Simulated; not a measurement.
## 3-layer 1T-PtSe2 (AA) in a perpendicular field

What dipole does a perpendicular field induce in the 3-layer 1T-PtSe2 (AA)? A positive field points along +c.

Method: plane-wave DFT, PBE-D3(BJ), built-in PAW.

## 1. The starting structure

The cell holds 9 atoms: 6 Se and 3 Pt. Cell: a = 3.750 Å, b = 3.750 Å, c = 57.003 Å, α = 90.0°, β = 90.0°, γ = 120.0°. Regions: layer 1: 1T-PtSe2, 3 atoms (2 Se and 1 Pt); layer 2: 1T-PtSe2, 3 atoms (2 Se and 1 Pt); layer 3: 1T-PtSe2, 3 atoms (2 Se and 1 Pt). Vacuum lies along c.

## 2. Relaxation

The starting cell is a guess, so the in-plane lattice and the atoms are relaxed first, with the slab cut off from its images along the normal.

The input, input.yaml:

```yaml
crystal:
  lattice:
    - [3.75, 0.0, 0.0]
    - [-1.875, 3.2475952642, 0.0]
    - [0.0, 0.0, 57.0031533873]
  atoms:
    - { symbol: Se, position: [0.6666666667, 0.3333333333, 0.3859435609] }
    - { symbol: Pt, position: [0.0, 0.0, 0.4058347218] }
    - { symbol: Se, position: [0.3333333333, 0.6666666667, 0.4257258827] }
    - { symbol: Se, position: [0.6666666667, 0.3333333333, 0.480108839] }
    - { symbol: Pt, position: [0.0, 0.0, 0.5] }
    - { symbol: Se, position: [0.3333333333, 0.6666666667, 0.519891161] }
    - { symbol: Se, position: [0.6666666667, 0.3333333333, 0.5742741173] }
    - { symbol: Pt, position: [0.0, 0.0, 0.5941652782] }
    - { symbol: Se, position: [0.3333333333, 0.6666666667, 0.6140564391] }
  periodic: [true, true, false]
kpoints:
  mp_grid: { grid: [12, 12, 1] }
hamiltonian:
  xc: pbe
  dispersion: d3bj
scf:
  occupations: { method: fermi_dirac, width: 0.05 }
  convergence: { dr2_threshold: 1.0e-09 }
relax:
  f_tol: 0.004
  max_steps: 90
  cell: {}
output:
  write_potential: true
  write_density: true
  volumetric_format: npy
```

Started as:

```bash
$ dft run input.yaml --threads 4 --pin off --max-ram 8192MiB --backend cpu --events-out ev --progress --plain --runs-dir out
```

Numbers of over 12 decimals in the logs are rounded to 6 here.

Log:

```text
Warning: relax.cell: scf.convergence.dr2_threshold = 1e-9 eV is looser than the 1.70085683183e-10 eV advised for a relaxation that steers and ends on the stress (1e-10 eV for each atom of the cell: 9, times the square of relax.cell.stress_2d_tol = 0.05 N/m over 23.0 Å (the atoms' height at the walk's start and 5 Å past either face), 2.174e-2 GPa, over a crystal's default 0.05). What an SCF threshold leaves in a stress goes as its square root, and in the free energy as the threshold itself, and one threshold admits the most on a small cell: [figures from the program's tests cut] Set scf.convergence.dr2_threshold to 1.70085683183e-10 eV or tighter. [rest of the remark cut]
Engine: dft, aarch64-unknown-linux-gnu
Pseudopotentials: kind: paw
Pseudopotential: Se, paw, valence charge 16, recommended cutoff 420 eV (normal), Se.paw
Pseudopotential: Pt, paw, valence charge 18, recommended cutoff 420 eV (normal), Pt.paw
Functional definition: PBE
  parameter kappa = 0.804
  parameter beta = 0.066725
  exchange = pbe_x(kappa = kappa, mu = beta*pi^2/3)
  correlation = pbe_c(beta = beta)
Crystal: 9 atoms, lattice volume = 694.212 Å³
Basis set: ecut = 420 eV, 13679 PW (Γ), exchange–correlation on 54×54×768 points (8 copies of the dense FFT grid, shifted against one another)
Bands: 90, of which v1, the nominal top of the filled ones, is band 75 counted from 1 (74 counted from 0)
Symmetry: 12 space group operations
Space group: P-3m1 (ITA 164), of the structure as read, at distance tolerance 8.9e-5 Å
k-points: 19 of 144
Non-local potential: Se, projectors of the file, l = 0: 2, l = 1: 2, l = 2: 3, l = 3: 1
Non-local potential: Pt, projectors of the file, l = 0: 3, l = 1: 2, l = 2: 2, l = 3: 1
PAW form: soft (Blöchl's): semilocal exchange-correlation on the pseudo side does not see the compensation charge
PAW one-centre angular grid: Se, 590 points (default); XC on 64 Gauss nodes
PAW one-centre angular grid: Pt, 590 points (default); XC on 64 Gauss nodes
Initial density: superposition of atomic densities (neutral atoms: chi_scale 0, normalization atom), corrected by the library's trained network
Initial wavefunctions: pseudopotential atomic-orbital guess
Functional: x = pbe(κ = 0.804, μ = 0.219515), c = pbe(β = 0.066725)
SCF iter   1: F=—  HF=-70389.505267 eV  |F-HF|=—  |Δ(HF+E_count)|=         —  Δρ=1.79e-3  dr2=4.56e-2  ethr=1.77e-3  ⟨swp⟩=12.5  Hψ=9291  notcnv=0  defer=29
preconditioner: auto → Resta (q_TF=auto, 2.113 Å⁻¹)  ε∞=2.3  [insulator: Δε(μ)=0.510 eV  Ē_g=10.101 eV  σ=0.050 eV  W_gap=0.99  n_scr=128 (ndim 8)  ℏωp=11.4 eV  f_vac=0.715  D(μ)=0.04/eV (n_scr^D=0)  ε∞_Penn≈2.3  vacuum switching on, ρ_ref=7.4e-3 e/Å³]
SCF iter   2: F=—  HF=-70389.479000 eV  |F-HF|=—  |Δ(HF+E_count)|=   2.63e-2  Δρ=1.07e-3  dr2=4.41e-2  ethr=3.04e-5  ⟨swp⟩=4.0  Hψ=4543  notcnv=0  defer=118
SCF iter   3: F=—  HF=-70389.476688 eV  |F-HF|=—  |Δ(HF+E_count)|=   2.31e-3  Δρ=6.87e-4  dr2=1.82e-2  ethr=2.94e-5  ⟨swp⟩=3.1  Hψ=2511  notcnv=0  defer=118
SCF iter   4: F=—  HF=-70389.475637 eV  |F-HF|=—  |Δ(HF+E_count)|=   1.05e-3  Δρ=3.43e-4  dr2=3.66e-3  ethr=1.21e-5  ⟨swp⟩=2.1  Hψ=2091  notcnv=0  defer=118
SCF iter   5: F=—  HF=-70389.475542 eV  |F-HF|=—  |Δ(HF+E_count)|=   9.51e-5  Δρ=9.84e-5  dr2=1.82e-4  ethr=2.44e-6  ⟨swp⟩=2.8  Hψ=2387  notcnv=0  defer=118
SCF iter   6: F=—  HF=-70389.475565 eV  |F-HF|=—  |Δ(HF+E_count)|=   2.32e-5  Δρ=2.88e-5  dr2=4.71e-6  ethr=1.22e-7  ⟨swp⟩=3.0  Hψ=2772  notcnv=0  defer=118
SCF iter   7: F=—  HF=-70389.475946 eV  |F-HF|=—  |Δ(HF+E_count)|=   3.81e-4  Δρ=1.15e-5  dr2=1.02e-6  ethr=3.14e-9  ⟨swp⟩=3.3  Hψ=3498  notcnv=0  defer=120
SCF iter   8: F=—  HF=-70389.475947 eV  |F-HF|=—  |Δ(HF+E_count)|=   6.85e-7  Δρ=3.69e-6  dr2=1.17e-7  ethr=6.79e-10  ⟨swp⟩=3.1  Hψ=2939  notcnv=0  defer=120
SCF iter   9: F=—  HF=-70389.475947 eV  |F-HF|=—  |Δ(HF+E_count)|=   8.18e-8  Δρ=2.83e-6  dr2=9.09e-8  ethr=7.79e-11  ⟨swp⟩=3.2  Hψ=3721  notcnv=0  defer=120
SCF iter  10: F=—  HF=-70389.475947 eV  |F-HF|=—  |Δ(HF+E_count)|=   6.81e-9  Δρ=7.98e-7  dr2=4.93e-9  ethr=6.06e-11  ⟨swp⟩=3.0  Hψ=3454  notcnv=0  defer=120
SCF iter  11: F=-70389.475947 eV  HF=-70389.475947 eV  |F-HF|=3.51e-9  |Δ(HF+E_count)|=   2.16e-8  Δρ=2.80e-7  dr2=4.13e-10  ethr=1.00e-12  ⟨swp⟩=12.5  Hψ=12426  notcnv=0
SCF 1 converged in 11 iterations: F = -70389.475947 eV  dr2 = 4.13e-10
  greatest PAW one-centre occupation: 1.000 electrons in one spin orbital (limit 2), on the Pt atom at site 4 (counted from 0), in its partial waves of l = 0
relax step   1: F+E_penalty+E_count = -70389.47594710 eV  Δ(F+E_penalty+E_count) = +0.000e0 eV  max|allowed force component| = 2.167e0 eV/Å  Δτ_max = 0.0000 Å  P = +16.262 N/m  Ω = 694.212 Å³  fix = [c, alpha, beta]  reactions: c +0.000 N/m  (11 SCF iters, accepted)
Crystal: 9 atoms, lattice volume = 698.627 Å³
Basis set: ecut = 420 eV, 13739 PW (Γ), exchange–correlation on 54×54×768 points (8 copies of the dense FFT grid, shifted against one another)
Initial density: handed on by an earlier stage of this run
Initial wavefunctions: those handed on with the density
iter 1 solved again at ethr=1.26e-4 eV; its pass at ethr=3.10e-3 eV (dr2=1.89e-1 eV) is discarded
SCF iter   1: F=—  HF=-70390.546679 eV  |F-HF|=—  |Δ(HF+E_count)|=         —  Δρ=6.66e-3  dr2=1.90e-1  ethr=1.26e-4  ⟨swp⟩=4.9  Hψ=9241  notcnv=0
preconditioner: auto → LDOS  [insulator: Δε(μ)=0.147 eV  Ē_g=9.492 eV  σ=0.050 eV  W_gap=0.63  n_scr=128 (ndim 8)  ℏωp=11.4 eV  f_vac=0.709  D(μ)=0.66/eV (n_scr^D=6)  ε∞_Penn≈2.4  β→1.0]
SCF iter   2: F=—  HF=-70390.614912 eV  |F-HF|=—  |Δ(HF+E_count)|=   6.82e-2  Δρ=5.30e-3  dr2=5.17e-1  ethr=1.26e-4  ⟨swp⟩=4.9  Hψ=4257  notcnv=0  defer=8  recentre
SCF iter   3: F=—  HF=-70390.527798 eV  |F-HF|=—  |Δ(HF+E_count)|=   8.71e-2  Δρ=2.67e-3  dr2=8.10e-2  ethr=1.26e-4  ⟨swp⟩=4.8  Hψ=4275  notcnv=0  defer=114
SCF iter   4: F=—  HF=-70390.519990 eV  |F-HF|=—  |Δ(HF+E_count)|=   7.81e-3  Δρ=6.50e-4  dr2=2.65e-2  ethr=5.40e-5  ⟨swp⟩=2.8  Hψ=2421  notcnv=0  defer=114
SCF iter   5: F=—  HF=-70390.518029 eV  |F-HF|=—  |Δ(HF+E_count)|=   1.96e-3  Δρ=2.90e-4  dr2=1.75e-3  ethr=1.77e-5  ⟨swp⟩=2.8  Hψ=2447  notcnv=0  defer=114
SCF iter   6: F=—  HF=-70390.517955 eV  |F-HF|=—  |Δ(HF+E_count)|=   7.42e-5  Δρ=1.22e-4  dr2=1.04e-4  ethr=1.17e-6  ⟨swp⟩=3.1  Hψ=2544  notcnv=0  defer=114
SCF iter   7: F=—  HF=-70390.517943 eV  |F-HF|=—  |Δ(HF+E_count)|=   1.20e-5  Δρ=5.27e-5  dr2=2.79e-5  ethr=6.90e-8  ⟨swp⟩=3.5  Hψ=2856  notcnv=0  defer=114
[...]
SCF iter  11: F=-70390.609297 eV  HF=-70390.609297 eV  |F-HF|=9.46e-10  |Δ(HF+E_count)|=   3.52e-9  Δρ=1.36e-7  dr2=1.35e-10  ethr=1.00e-12  ⟨swp⟩=11.3  Hψ=11742  notcnv=0
SCF 3 converged in 11 iterations: F = -70390.609297 eV  dr2 = 1.35e-10
relax step   3: F+E_penalty+E_count = -70390.60929745 eV  Δ(F+E_penalty+E_count) = -9.106e-2 eV  max|allowed force component| = 1.285e-1 eV/Å  Δτ_max = 0.1949 Å  P = -0.201 N/m  Ω = 685.010 Å³  energy of the carried Pulay correction = +5.510e-4 eV  fix = [c, alpha, beta]  reactions: c -0.000 N/m  (11 SCF iters, accepted)
[...]
relax step   4: F+E_penalty+E_count = -70390.63927402 eV  Δ(F+E_penalty+E_count) = -2.998e-2 eV  max|allowed force component| = 5.957e-2 eV/Å  Δτ_max = 0.1922 Å  P = +0.988 N/m  Ω = 686.755 Å³  energy of the carried Pulay correction = +4.459e-4 eV  fix = [c, alpha, beta]  reactions: c +0.000 N/m  (10 SCF iters, accepted)
[...]
relax step   5: F+E_penalty+E_count = -70390.64441761 eV  Δ(F+E_penalty+E_count) = -5.144e-3 eV  max|allowed force component| = 1.573e-2 eV/Å  Δτ_max = 0.1106 Å  P = +0.417 N/m  Ω = 692.741 Å³  energy of the carried Pulay correction = +8.756e-5 eV  fix = [c, alpha, beta]  reactions: c +0.000 N/m  (10 SCF iters, accepted)
[...]
relax step   6: F+E_penalty+E_count = -70390.64505625 eV  Δ(F+E_penalty+E_count) = -6.386e-4 eV  max|allowed force component| = 6.673e-3 eV/Å  Δτ_max = 0.0173 Å  P = +0.056 N/m  Ω = 693.456 Å³  energy of the carried Pulay correction = +4.500e-5 eV  fix = [c, alpha, beta]  reactions: c +0.000 N/m  (8 SCF iters, accepted)
[...]
relax step   7: F+E_penalty+E_count = -70390.64510564 eV  Δ(F+E_penalty+E_count) = -4.939e-5 eV  max|allowed force component| = 1.242e-3 eV/Å  Δτ_max = 0.0076 Å  P = -0.001 N/m  Ω = 693.364 Å³  energy of the carried Pulay correction = +5.043e-5 eV  fix = [c, alpha, beta]  reactions: c -0.000 N/m  (8 SCF iters, accepted)
Initial wavefunctions: pseudopotential atomic-orbital guess (no wavefunctions were taken with the density)
iter 1 solved again at ethr=5.14e-7 eV; its pass at ethr=3.10e-3 eV (dr2=7.71e-4 eV) is discarded
SCF iter   1: F=—  HF=-70390.644704 eV  |F-HF|=—  |Δ(HF+E_count)|=         —  Δρ=2.20e-6  dr2=2.20e-8  ethr=5.14e-7  ⟨swp⟩=6.2  Hψ=16275  notcnv=0
eigensolver tolerance schedule: the retry pair's looser diagonalisation over-reported the residual by 34985.69 of it (diagonalisation noise at an unbounded share of the residual, at the tolerance the schedule requests for it); recorded, not acted on — ethr = c·dr2/N_el stays at c = 1.0e-1
preconditioner: auto → LDOS  [insulator: Δε(μ)=0.248 eV  Ē_g=9.681 eV  σ=0.050 eV  W_gap=0.60  n_scr=128 (ndim 8)  ℏωp=11.5 eV  f_vac=0.726  D(μ)=1.57/eV (n_scr^D=10)  ε∞_Penn≈2.4  β→1.0]
SCF iter   2: F=—  HF=-70390.645060 eV  |F-HF|=—  |Δ(HF+E_count)|=   3.56e-4  Δρ=3.67e-6  dr2=1.06e-7  ethr=1.47e-11  ⟨swp⟩=6.5  Hψ=6536  notcnv=0
SCF iter   3: F=—  HF=-70390.645060 eV  |F-HF|=—  |Δ(HF+E_count)|=  1.46e-11  Δρ=1.13e-6  dr2=6.44e-9  ethr=1.47e-11  ⟨swp⟩=3.0  Hψ=3633  notcnv=0
SCF iter   4: F=—  HF=-70390.645060 eV  |F-HF|=—  |Δ(HF+E_count)|=   1.06e-9  Δρ=5.95e-7  dr2=2.84e-9  ethr=4.30e-12  ⟨swp⟩=2.4  Hψ=2745  notcnv=0
SCF iter   5: F=-70390.645060 eV  HF=-70390.645060 eV  |F-HF|=1.30e-9  |Δ(HF+E_count)|=  9.75e-10  Δρ=2.55e-7  dr2=8.96e-10  ethr=1.00e-12  ⟨swp⟩=16.3  Hψ=14511  notcnv=0
the search or the solves at the SCF's close seem to have found levels that the self-consistency loop had missed (the run counts 1). By its estimate they hold under 1e-12 electrons; where the run keeps them, the occupations were computed again with them
SCF 8 converged in 5 iterations: F = -70390.645060 eV  dr2 = 8.96e-10
relax step   8: F+E_penalty+E_count = -70390.64506001 eV  Δ(F+E_penalty+E_count) = +4.563e-5 eV  max|allowed force component| = 1.237e-3 eV/Å  Δτ_max = 0.0000 Å  P = -0.006 N/m  Ω = 693.364 Å³  fix = [c, alpha, beta]  reactions: c -0.000 N/m  stress off target by 6.26e-3 N/m on what of the cell is left free  SCF on the basis re-selected at this cell (its energy is not comparable with the rows above)  (5 SCF iters)
basis re-selected at this cell: Δ(F+E_penalty+E_count) = +4.563e-5 eV, ΔP = -0.005 N/m vs the last step (what re-selecting the basis moved, of the pressure what is left beyond the Pulay correction that the steps carried, after the strain that the cell walked since its last selection, with what the two solves' SCF thresholds leave and, on support functions, any second-order correction that the steps lacked; it is no m [...]
SCF converged after 5 iterations
Free energy (F): -70390.645060 eV
Harris-Foulkes:  -70390.645060 eV  (|F-HF|=1.30e-9)
Internal energy: -70390.630692 eV  (E = F + TS)
E sigma→0 (E₀):  -70390.637876 eV
Entropy (-TS):   -0.014368 eV (-1.596 meV/atom)
Fermi energy:    -4.684118 eV
--- Per-component energies (eV) ---
  E_band       = -5563.815701
  E_kinetic    = 2622.350418
  E_local      = -1602692.838517  (includes V_loc(G=0)·N_el)
  E_nonlocal   = -2971.089707
  E_hartree    = 799268.397976
  E_xc         = -1411.126886
  E_vxc        = -1498.485555  (∫ρ·V_xc dr)
  E_paw        = -39834.001473  (= ΣΔE_a)
  E_vpaw       = 439.473488  (= ΣTr[D̂ρ^β])
  E_aug_tail   = -0.002995  (compensation charges beyond the density's cutoff)
  E_ewald      = 774631.448636
  E_disp       = -3.768144  (pairwise vdW)
  E_smearing   = -0.014368  (= −TS)
  E_closure    = 0.000000  (closes the sum)
  Σ components = -70390.645060   (vs F -70390.645060, Δ=0.00e0)
--- Forces (eV/Å), atoms counted from 1 ---
  atom   1  Se     0.00000000     0.00000000     0.00055769
  atom   2  Pt    -0.00000000    -0.00000000    -0.00020820
  atom   3  Se    -0.00000000    -0.00000000    -0.00068642
  atom   4  Se     0.00000000     0.00000000     0.00123687
  atom   5  Pt     0.00000000     0.00000000     0.00000000
  atom   6  Se    -0.00000000    -0.00000000    -0.00123687
  atom   7  Se     0.00000000     0.00000000     0.00068642
  atom   8  Pt     0.00000000     0.00000000     0.00020820
  atom   9  Se    -0.00000000    -0.00000000    -0.00055769
  max |Σ_I F_I| component: 2.17e-19 eV/Å
--- 2D stress c σ (N/m, compression-positive) ---
       -0.006260       0.000000      -0.000000
       -0.000000      -0.006260      -0.000000
       -0.000000      -0.000000      -0.000000
  P = ½ c Tr σ = -0.0063 N/m
--- Band table (eV; the first three rows and the last of 19) ---
  k-point 0: bands = [... 71 lower, -5.7495, -5.7495, -5.7116, -4.6356, -3.3737, -3.3737, -2.8961, -2.8961, ... 11 higher]
  k-point 1: bands = [... 71 lower, -5.8810, -5.7345, -5.1627, -4.6610, -3.6139, -3.5091, -3.3569, -3.0267, ... 11 higher]
  k-point 2: bands = [... 71 lower, -6.0014, -5.7715, -5.4614, -4.9088, -3.9596, -3.9183, -3.7423, -3.3772, ... 11 higher]
  k-point 18: bands = [... 71 lower, -6.8373, -6.8373, -6.5180, -6.5180, -4.5557, -4.5557, -3.7673, -3.7673, ... 11 higher]
  the weakly bound empty levels are not read free of the cell's end (no_gap_told)
--- Relaxed structure (7 steps of the walk, 7 accepted, 1 SCFs on fresh bases) ---
  F+E_penalty+E_count = -70390.64506001 eV   max|allowed force component| = 1.237e-3 eV/Å   (the final SCF, on the basis selected at the relaxed cell)
  cell:  # Å, volume = 693.3645 Å³
    - [3.747711, 0.0, 0]
    - [-1.873855, 3.245613, 0]
    - [0, 0, 57.0031533873]
  atoms:
    - { symbol: Se, position: [0.666667, 0.333333, 0.391135] }
    - { symbol: Pt, position: [1.631440036080029e-17, 0, 0.414207] }
    - { symbol: Se, position: [0.333333, 0.666667, 0.436686] }
    - { symbol: Se, position: [0.666667, 0.333333, 0.477327] }
    - { symbol: Pt, position: [0, 0, 0.5] }
    - { symbol: Se, position: [0.333333, 0.666667, 0.522673] }
    - { symbol: Se, position: [0.666667, 0.333333, 0.563314] }
    - { symbol: Pt, position: [-1.6314400360800292e-17, 0, 0.585793] }
    - { symbol: Se, position: [0.333333, 0.666667, 0.608865] }
```

Elapsed: 4.8 min, on 4 threads of Arm Neoverse N1, shared host; peak memory 2.1 GiB.

Step by step:

```tsv
step	energy less that of the first step (eV)	largest force component (eV/Å)	volume (Å³)
1	0.0000	2.1668	694.21
2	-1.0423	0.2346	698.63
3	-1.1334	0.1285	685.01
4	-1.1633	0.0596	686.75
5	-1.1685	0.0157	692.74
6	-1.1691	0.0067	693.46
7	-1.1692	0.0012	693.36
8*	-1.1691	0.0012	693.36
```

Relaxation steps marked * repeat the geometry before them on a plane-wave basis chosen anew for their cell, so energy and pressure can jump there.

The run keeps the 12 symmetry operations that it works with, so distortions that break them were not tested.

```tsv
cell as run	before	after	change
a (Å)	3.750	3.748	-0.1 %
b (Å)	3.750	3.748	-0.1 %
```

The atoms that moved most (Å, along periodic axes as changes of fractional coordinates times the final cell, across vacuum about the mean position):

```tsv
atom	dx	dy	dz	length
Se3	0.000	0.000	0.625	0.625
Se7	0.000	0.000	-0.625	0.625
Pt2	0.000	0.000	0.477	0.477
Pt8	0.000	0.000	-0.477	0.477
Se1	0.000	0.000	0.296	0.296
Se9	0.000	0.000	-0.296	0.296
Se6	0.000	0.000	0.159	0.159
Se4	0.000	0.000	-0.159	0.159
```

Numbers from this step:

```
energy at zero smearing : -70390.6379 eV
```

The lattice constant a goes from 3.750 to 3.748 Å.

[end of part 1 of 3]

[Logs are printed without paths, hosts, clocks, repeated set-up lines and the standing remarks that a program may print on its own settings, such as how far it seeks lower states.]

[Hosts, paths, dates, database ids (printed as entryN), source tags and the programs' standing remarks are cut or masked in the printed files.]

[Maps of the electrostatic potential energy from the program leave out the sawtooth potential of an applied field or a dipole correction, so their vacuum need not be flat; planar profiles and work functions include it.]
